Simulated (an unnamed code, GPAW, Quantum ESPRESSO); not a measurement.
# Simulated XPS, UPS and emission spectra of SnSe2, part 6 of 8

Aim: the valence spectrum of SnSe2 from He I to hard X-rays, and which orbitals make each feature.

unnamed code, Quantum ESPRESSO 7.5 and GPAW 26.7.0; DFT, PBEsol, plane-wave PAW, default files, scalar-relativistic (the session's first sound run).

So far. Step 4 (With LDA): At this level the gap is 0.59 eV on the path. Step 5 (Quantum ESPRESSO: self-consistent run): At this level the gap is 0.69 eV on the k-mesh of the self-consistent run, which can miss the band edges.

## 7. Projected DOS and spectra

Level of this step: DFT, PBEsol, plane waves, ultrasoft GBRV pseudopotentials, scalar-relativistic (Quantum ESPRESSO).

projwfc.x splits the states by atom and shell, which the spectra need, since each shell has its own cross section.

Contents of projwfc.in:

```
&projwfc
  prefix = 'pes'
  outdir = './tmp'
  filpdos = 'pes'
  ngauss = 0
  degauss = 0.00735
  DeltaE = 0.05
  Emin = -21.1
  Emax = 18.9
/
```

Launch:

```sh
$ OMP_NUM_THREADS=1 mpirun -n 2 projwfc.x -nk 2 -in projwfc.in > projwfc.out
```

What it wrote:

```text
[banner, memory and clock lines left out]
Program PROJWFC v.7.5 starts

          URL

     ./tmp/pes.save/

     IMPORTANT: XC functional enforced from input :
     Exchange-correlation= PBESOL
                           (   1   4  10   8   0   0   0)
     Any further DFT definition will be discarded
     Please, verify this is what you really want

     G-vector sticks info

     Gaussian broadening (read from input): ngauss,degauss=   0    0.007350

     Calling projwave ....

  Problem Sizes
  natomwfc =           17
  nbnd     =           23
  nkstot   =          131
  npwx     =         2255
  nkb      =           54

     Atomic states used for projection
     (read from pseudopotential files):

     state #   1: atom   1 (Sn ), wfc  1 (l=2 m= 1)
     state #   2: atom   1 (Sn ), wfc  1 (l=2 m= 2)
     state #   3: atom   1 (Sn ), wfc  1 (l=2 m= 3)
     state #   4: atom   1 (Sn ), wfc  1 (l=2 m= 4)
     state #   5: atom   1 (Sn ), wfc  1 (l=2 m= 5)
     state #   6: atom   1 (Sn ), wfc  2 (l=0 m= 1)
     state #   7: atom   1 (Sn ), wfc  3 (l=1 m= 1)
     state #   8: atom   1 (Sn ), wfc  3 (l=1 m= 2)
     state #   9: atom   1 (Sn ), wfc  3 (l=1 m= 3)
     state #  10: atom   2 (Se ), wfc  1 (l=0 m= 1)
     state #  11: atom   2 (Se ), wfc  2 (l=1 m= 1)
     state #  12: atom   2 (Se ), wfc  2 (l=1 m= 2)
     state #  13: atom   2 (Se ), wfc  2 (l=1 m= 3)
     state #  14: atom   3 (Se ), wfc  1 (l=0 m= 1)
     state #  15: atom   3 (Se ), wfc  2 (l=1 m= 1)
     state #  16: atom   3 (Se ), wfc  2 (l=1 m= 2)
     state #  17: atom   3 (Se ), wfc  2 (l=1 m= 3)

 k =   0.0000000000  0.0000000000  0.0000000000
==== e(   1) =   -14.66625 eV ====
     psi = 0.363*[#   4]+0.363*[#   5]+0.134*[#   2]+0.134*[#   3]+0.001*[#  12]
          +0.001*[#  13]+0.001*[#  16]+0.001*[#  17]
    |psi|^2 = 1.000
==== e(   2) =   -14.66625 eV ====
     psi = 0.363*[#   4]+0.363*[#   5]+0.134*[#   2]+0.134*[#   3]+0.001*[#  12]
          +0.001*[#  13]+0.001*[#  16]+0.001*[#  17]
    |psi|^2 = 1.000
==== e(   3) =   -14.62572 eV ====
     psi = 0.998*[#   1]
    |psi|^2 = 1.000
==== e(   4) =   -14.61050 eV ====
     psi = 0.365*[#   2]+0.365*[#   3]+0.135*[#   4]+0.135*[#   5]
    |psi|^2 = 1.000
==== e(   5) =   -14.61050 eV ====
     psi = 0.365*[#   2]+0.365*[#   3]+0.135*[#   4]+0.135*[#   5]
    |psi|^2 = 1.000
==== e(   6) =    -7.51204 eV ====
     psi = 0.349*[#  10]+0.349*[#  14]+0.280*[#   6]+0.010*[#  11]+0.010*[#  15]

    |psi|^2 = 0.998
==== e(   7) =    -5.72009 eV ====
     psi = 0.398*[#  10]+0.398*[#  14]+0.201*[#   7]+0.001*[#  11]+0.001*[#  15]

    |psi|^2 = 0.999
==== e(   8) =     0.40835 eV ====
     psi = 0.266*[#  11]+0.266*[#  15]+0.261*[#   6]+0.101*[#  10]+0.101*[#  14]
          +0.001*[#   1]
    |psi|^2 = 0.996
==== e(   9) =     5.82135 eV ====
     psi = 0.193*[#  12]+0.193*[#  13]+0.193*[#  16]+0.193*[#  17]+0.110*[#   8]
          +0.110*[#   9]
    |psi|^2 = 0.993
==== e(  10) =     5.82135 eV ====
     psi = 0.193*[#  12]+0.193*[#  13]+0.193*[#  16]+0.193*[#  17]+0.110*[#   8]
          +0.110*[#   9]
    |psi|^2 = 0.993
==== e(  11) =     6.13212 eV ====
     psi = 0.245*[#  12]+0.245*[#  13]+0.245*[#  16]+0.245*[#  17]+0.001*[#   4]
          +0.001*[#   5]
    |psi|^2 = 0.983
==== e(  12) =     6.13212 eV ====
     psi = 0.245*[#  12]+0.245*[#  13]+0.245*[#  16]+0.245*[#  17]+0.001*[#   4]
          +0.001*[#   5]
    |psi|^2 = 0.983
==== e(  13) =     6.52518 eV ====
     psi = 0.447*[#  11]+0.447*[#  15]+0.064*[#   7]+0.017*[#  10]+0.017*[#  14]

    |psi|^2 = 0.994
==== e(  14) =     7.51412 eV ====
     psi = 0.444*[#   6]+0.207*[#  11]+0.207*[#  15]+0.048*[#  10]+0.048*[#  14]

    |psi|^2 = 0.954
==== e(  15) =     9.36420 eV ====
     psi = 0.667*[#   7]+0.077*[#  10]+0.077*[#  14]+0.038*[#  11]+0.038*[#  15]

    |psi|^2 = 0.896
==== e(  16) =    11.10600 eV ====
     psi = 0.366*[#   8]+0.366*[#   9]+0.053*[#  12]+0.053*[#  13]+0.053*[#  16]
          +0.053*[#  17]
    |psi|^2 = 0.945
[...]
psi = 0.366*[#   8]+0.366*[#   9]+0.053*[#  12]+0.053*[#  13]+0.053*[#  16]
          +0.053*[#  17]
[...]
psi = 0.001*[#  12]+0.001*[#  13]+0.001*[#  16]+0.001*[#  17]
[...]
psi = 0.001*[#  12]+0.001*[#  13]+0.001*[#  16]+0.001*[#  17]
[...]
psi = 0.012*[#   6]+0.010*[#  11]+0.010*[#  15]
[...]
psi = 0.050*[#   7]+0.008*[#  11]+0.008*[#  15]+0.006*[#  10]+0.006*[#  14]

[...]
psi = 0.002*[#  12]+0.002*[#  13]+0.002*[#  16]+0.002*[#  17]
[...]
k =   0.0000000000  0.0000000000  0.0776360821
[...]
psi = 0.363*[#   4]+0.363*[#   5]+0.134*[#   2]+0.134*[#   3]+0.001*[#  12]
          +0.001*[#  13]+0.001*[#  16]+0.001*[#  17]
[...]
+0.001*[#  13]+0.001*[#  16]+0.001*[#  17]
[...]
psi = 0.998*[#   1]
[...]
psi = 0.365*[#   2]+0.365*[#   3]+0.135*[#   4]+0.135*[#   5]
[...]
psi = 0.365*[#   2]+0.365*[#   3]+0.135*[#   4]+0.135*[#   5]
[...]
+0.001*[#   6]
[...]
+0.001*[#   1]
[...]
+0.106*[#   9]
[...]
+0.106*[#   9]
[...]
+0.023*[#  14]
[...]
+0.002*[#   9]+0.001*[#   4]+0.001*[#   5]
[...]
+0.002*[#   9]+0.001*[#   4]+0.001*[#   5]
[...]
+0.029*[#   7]
[...]
+0.005*[#   6]
[...]
+0.053*[#  17]
[...]
+0.053*[#  17]
[...]
psi = 0.002*[#  11]+0.002*[#  15]
[...]
psi = 0.001*[#  12]+0.001*[#  13]+0.001*[#  16]+0.001*[#  17]
[...]
psi = 0.001*[#  12]+0.001*[#  13]+0.001*[#  16]+0.001*[#  17]
[...]
psi = 0.003*[#  12]+0.003*[#  13]+0.003*[#  16]+0.003*[#  17]
[...]
k =   0.0000000000  0.0000000000  0.1552721643
[...]
+0.001*[#  13]+0.001*[#  16]+0.001*[#  17]
[...]
+0.001*[#  13]+0.001*[#  16]+0.001*[#  17]
[...]
psi = 0.998*[#   1]
[...]
psi = 0.365*[#   2]+0.365*[#   3]+0.135*[#   4]+0.135*[#   5]
[...]
psi = 0.365*[#   2]+0.365*[#   3]+0.135*[#   4]+0.135*[#   5]
[...]
+0.003*[#   9]+0.001*[#   4]+0.001*[#   5]
[...]
k =   0.0000000000  0.1924500897  0.0000000000
[...]
+0.008*[#  12]+0.008*[#  13]+0.008*[#  16]+0.008*[#  17]
[...]
psi = 0.001*[#  11]+0.001*[#  15]
[...]
psi = 0.005*[#   8]+0.005*[#   9]
[...]
+0.002*[#  16]+0.002*[#  17]+0.001*[#   8]+0.001*[#   9]
[...]
k =   0.0000000000  0.1924500897  0.0776360821
[...]
+0.010*[#  12]+0.010*[#  13]+0.010*[#  16]+0.010*[#  17]
[...]
psi = 0.002*[#  11]+0.002*[#  15]
[...]
+0.002*[#  16]+0.002*[#  17]+0.002*[#   8]+0.002*[#   9]
[...]
k =   0.0000000000  0.1924500897  0.1552721643
[...]
+0.015*[#  12]+0.015*[#  13]+0.015*[#  16]+0.015*[#  17]
[...]
psi = 0.006*[#  11]+0.006*[#  15]
[...]
+0.003*[#  16]+0.003*[#  17]+0.001*[#   8]+0.001*[#   9]
[...]
k =   0.0000000000  0.1924500897  0.2329082464
[...]
+0.001*[#  12]+0.001*[#  13]+0.001*[#  16]+0.001*[#  17]
[...]
+0.020*[#  12]+0.020*[#  13]+0.020*[#  16]+0.020*[#  17]
[...]
k =   0.0000000000  0.1924500897 -0.3105443286
[...]
+0.001*[#  12]+0.001*[#  13]+0.001*[#  16]+0.001*[#  17]
[...]
+0.022*[#  12]+0.022*[#  13]+0.022*[#  16]+0.022*[#  17]
[...]
psi = 0.002*[#   7]+0.002*[#  11]+0.002*[#  15]
[...]
k =   0.0000000000  0.2886751346  0.0000000000
[...]
+0.029*[#  12]+0.029*[#  13]+0.029*[#  16]+0.029*[#  17]
[...]
psi = 0.003*[#   8]+0.003*[#   9]
[...]
psi = 0.003*[#   8]+0.003*[#   9]
[...]
psi = 0.003*[#   8]+0.003*[#   9]
[...]
psi = 0.002*[#   8]+0.002*[#   9]
[...]
+0.001*[#  13]+0.001*[#  16]+0.001*[#  17]
[...]
+0.003*[#   9]+0.001*[#   2]+0.001*[#   3]
[...]
psi = 0.002*[#   6]+0.001*[#   7]
[...]
psi = 0.001*[#   8]+0.001*[#   9]
[...]
+0.002*[#   3]+0.002*[#  11]+0.002*[#  15]
[...]
+0.001*[#   3]+0.001*[#   8]+0.001*[#   9]
[...]
k =   0.0000000000  0.3849001794  0.0000000000
[...]
psi = 0.360*[#   2]+0.360*[#   3]+0.138*[#   4]+0.138*[#   5]
[...]
psi = 0.362*[#   4]+0.362*[#   5]+0.138*[#   2]+0.138*[#   3]
[...]
psi = 0.006*[#   7]+0.001*[#  11]+0.001*[#  15]
[...]
psi = 0.013*[#   8]+0.013*[#   9]
[...]
k =   0.0000000000  0.3849001794  0.0776360821
[...]
psi = 0.360*[#   2]+0.360*[#   3]+0.138*[#   4]+0.138*[#   5]
[...]
psi = 0.362*[#   4]+0.362*[#   5]+0.138*[#   2]+0.138*[#   3]
[...]
+0.002*[#   9]+0.002*[#   2]+0.002*[#   3]
[...]
psi = 0.014*[#   8]+0.014*[#   9]
[...]
k =   0.0000000000  0.3849001794  0.1552721643
[...]
psi = 0.360*[#   2]+0.360*[#   3]+0.138*[#   4]+0.138*[#   5]
[...]
psi = 0.362*[#   4]+0.362*[#   5]+0.138*[#   2]+0.138*[#   3]
[...]
+0.003*[#   9]+0.002*[#   2]+0.002*[#   3]
[...]
psi = 0.010*[#   8]+0.010*[#   9]
[...]
k =   0.0000000000  0.3849001794  0.2329082464
[...]
psi = 0.360*[#   2]+0.360*[#   3]+0.138*[#   4]+0.138*[#   5]
[...]
psi = 0.362*[#   4]+0.362*[#   5]+0.138*[#   2]+0.138*[#   3]
[...]
[... cut ...]

[...]
psi = 0.010*[#   7]+0.009*[#   8]+0.009*[#   9]
[...]
+0.001*[#  13]+0.001*[#  16]+0.001*[#  17]
[...]
k =  -0.0833333333  0.2405626121 -0.2329082464
[...]
psi = 0.004*[#   7]+0.002*[#   8]+0.002*[#   9]
[...]
k =  -0.0833333333  0.3367876570 -0.0776360821
[...]
+0.002*[#   9]
[...]
+0.009*[#  14]
[...]
+0.008*[#  14]+0.004*[#   6]+0.001*[#   2]+0.001*[#   3]
[...]
+0.036*[#  17]+0.002*[#  10]+0.002*[#  14]
[...]
+0.006*[#  14]
[...]
+0.003*[#  16]+0.003*[#  17]+0.002*[#  11]+0.002*[#  15]
[...]
psi = 0.005*[#   8]+0.005*[#   9]
[...]
k =  -0.0833333333  0.3367876570 -0.1552721643
[...]
+0.003*[#  10]+0.003*[#  14]+0.001*[#  11]+0.001*[#  15]
[...]
+0.003*[#   9]
[...]
+0.007*[#  14]+0.003*[#   6]
[...]
+0.005*[#  10]+0.005*[#  14]+0.001*[#   2]+0.001*[#   3]
[...]
+0.060*[#  17]+0.003*[#   7]+0.002*[#  10]+0.002*[#  14]
[...]
+0.005*[#  10]+0.005*[#  14]
[...]
+0.018*[#  16]+0.018*[#  17]
[...]
+0.012*[#  15]
[...]
+0.062*[#  16]+0.062*[#  17]+0.004*[#  10]+0.004*[#  14]
[...]
+0.019*[#  12]+0.019*[#  13]+0.019*[#  16]+0.019*[#  17]+0.006*[#  10]
          +0.006*[#  14]
[...]
+0.002*[#   8]+0.002*[#   9]
[...]
+0.004*[#  16]+0.004*[#  17]+0.002*[#  10]+0.002*[#  14]
[...]
+0.001*[#  13]+0.001*[#  16]+0.001*[#  17]+0.001*[#  11]+0.001*[#  15]

[...]
+0.001*[#   8]+0.001*[#   9]
[...]
psi = 0.006*[#   7]+0.005*[#   8]+0.005*[#   9]
[...]
k =  -0.0833333333  0.3367876570 -0.2329082464
[...]
+0.003*[#  10]+0.003*[#  14]+0.001*[#  11]+0.001*[#  15]
[...]
psi = 0.245*[#   2]+0.245*[#   3]+0.199*[#   4]+0.199*[#   5]+0.110*[#   1]

    |psi|^2 = 1.000
==== e(   4) =   -14.60562 eV ====
     psi = 0.493*[#   1]+0.145*[#   4]+0.145*[#   5]+0.108*[#   2]+0.108*[#   3]

    |psi|^2 = 1.000
==== e(   5) =   -14.59509 eV ====
     psi = 0.374*[#   1]+0.228*[#   4]+0.228*[#   5]+0.085*[#   2]+0.085*[#   3]

    |psi|^2 = 1.000
==== e(   6) =    -6.53421 eV ====
     psi = 0.336*[#  10]+0.336*[#  14]+0.143*[#   6]+0.061*[#   8]+0.061*[#   9]
          +0.015*[#  11]+0.015*[#  15]+0.007*[#  12]+0.007*[#  13]+0.007*[#  16]
          +0.007*[#  17]+0.002*[#   7]
    |psi|^2 = 0.998
==== e(   7) =    -5.48502 eV ====
     psi = 0.437*[#  10]+0.437*[#  14]+0.097*[#   7]+0.006*[#   6]+0.004*[#   8]
          +0.004*[#   9]+0.002*[#   2]+0.002*[#   3]+0.002*[#  11]+0.002*[#  15]
          +0.001*[#  12]+0.001*[#  13]+0.001*[#  16]+0.001*[#  17]+0.001*[#   4]
          +0.001*[#   5]
    |psi|^2 = 0.999
==== e(   8) =     0.19583 eV ====
     psi = 0.457*[#   6]+0.099*[#  10]+0.099*[#  14]+0.059*[#  12]+0.059*[#  13]
          +0.059*[#  16]+0.059*[#  17]+0.048*[#  11]+0.048*[#  15]+0.004*[#   8]
          +0.004*[#   9]
    |psi|^2 = 0.995
==== e(   9) =     2.50644 eV ====
     psi = 0.119*[#  12]+0.119*[#  13]+0.119*[#  16]+0.119*[#  17]+0.099*[#  11]
          +0.099*[#  15]+0.093*[#   8]+0.093*[#   9]+0.087*[#   7]+0.021*[#  10]
          +0.021*[#  14]+0.002*[#   6]
    |psi|^2 = 0.992
==== e(  10) =     4.06413 eV ====
     psi = 0.129*[#   8]+0.129*[#   9]+0.119*[#  12]+0.119*[#  13]+0.119*[#  16]
          +0.119*[#  17]+0.092*[#  11]+0.092*[#  15]+0.037*[#   7]+0.013*[#  10]
          +0.013*[#  14]+0.005*[#   6]
    |psi|^2 = 0.989
==== e(  11) =     4.33768 eV ====
     psi = 0.164*[#  11]
```

This step gave:

| Property | Result |
| --- | --- |
| gap from the DOS mesh | 0.661 eV |
| share of occupied states in no projected shell | 0.0041 of the occupied states in the window |

Maxima picked by a test of local sharpness, so broad peaks and shoulders can be missing; peaks within 0.45 eV of a curve's cut are left out. Valence peaks, by row:

| photon energy (eV) | binding energy (eV) | height (% of the maximum within 13 eV) | main shell | its share (%) |
| --- | --- | --- | --- | --- |
| 21.2 | 7.298 | 13.1 | Se 4p | 98.94 |
| 21.2 | 6.148 | 8.433 | Se 4p | 98.65 |
| 21.2 | 4.298 | 30.48 | Se 4p | 86.47 |
| 21.2 | 3.598 | 31.56 | Se 4p | 88.15 |
| 21.2 | 2.748 | 49.68 | Se 4p | 89.81 |
| 21.2 | 0.4981 | 100 | Se 4p | 99.39 |
| 100 | 11.95 | 100 | Se 4s | 92.72 |
| 100 | 7.298 | 29.12 | Sn 5s | 50.84 |
| 100 | 6.198 | 20.12 | Se 4s | 35.68 |
| 100 | 4.298 | 25.02 | Se 4p | 70.65 |
| 100 | 3.598 | 25.88 | Se 4p | 72.12 |
| 100 | 2.748 | 38.71 | Se 4p | 77.33 |
| 100 | 0.4981 | 70.47 | Se 4p | 94.62 |
| 1487 | 11.95 | 95.31 | Se 4s | 90.44 |
| 1487 | 7.298 | 33.73 | Sn 5s | 47.09 |
| 1487 | 6.198 | 22.6 | Se 4p | 35.28 |
| 1487 | 4.298 | 35.54 | Se 4p | 71.45 |
| 1487 | 3.598 | 36.57 | Se 4p | 73.33 |
| 1487 | 2.748 | 55.24 | Se 4p | 77.84 |
| 1487 | 0.4981 | 100 | Se 4p | 95.78 |
| 2984 | 11.95 | 100 | Se 4s | 92.71 |
| 2984 | 7.298 | 33.04 | Sn 5s | 55.38 |
| 2984 | 6.248 | 21.94 | Sn 5s | 38.29 |
| 2984 | 4.298 | 29.24 | Se 4p | 65.79 |
| 2984 | 3.598 | 29.96 | Se 4p | 67.8 |
| 2984 | 2.748 | 44.74 | Se 4p | 72.81 |
| 2984 | 0.4981 | 75.99 | Se 4p | 95.47 |
| 5950 | 11.95 | 100 | Se 4s | 94.46 |
| 5950 | 7.298 | 31.91 | Sn 5s | 65.11 |
| 5950 | 6.298 | 20.85 | Sn 5s | 46.9 |
| 5950 | 4.298 | 21.21 | Se 4p | 58.15 |
| 5950 | 3.598 | 21.66 | Se 4p | 60.1 |
| 5950 | 2.748 | 31.75 | Se 4p | 65.77 |
| 5950 | 0.4981 | 49.25 | Se 4p | 94.43 |

Spectra as before, but with a recipe of its own (widths, and in some runs the light), which changes peak heights and what is resolved: Gaussian 0.2 eV, Lorentzian 0.05 eV plus 0.03 times the binding energy, linear light, analyser at 54.7°, Fermi edge at 300 K; some photon energies differ too.

(Part 6 of 8 ends here.)

[Logs are printed without paths, hosts, clocks, repeated set-up lines and the standing remarks that a program may print on its own settings, such as how far it seeks lower states.]

[Hosts, paths, dates, database ids (printed as entryN), source tags and the programs' standing remarks are cut or masked in the printed files.]

[Maps of the electrostatic potential energy from the unnamed code leave out the sawtooth potential of an applied field or a dipole correction, so their vacuum need not be flat; work functions include it.]

[Peak lists hold at most the 14 tallest peaks of each spectrum; further lines can be left out.]
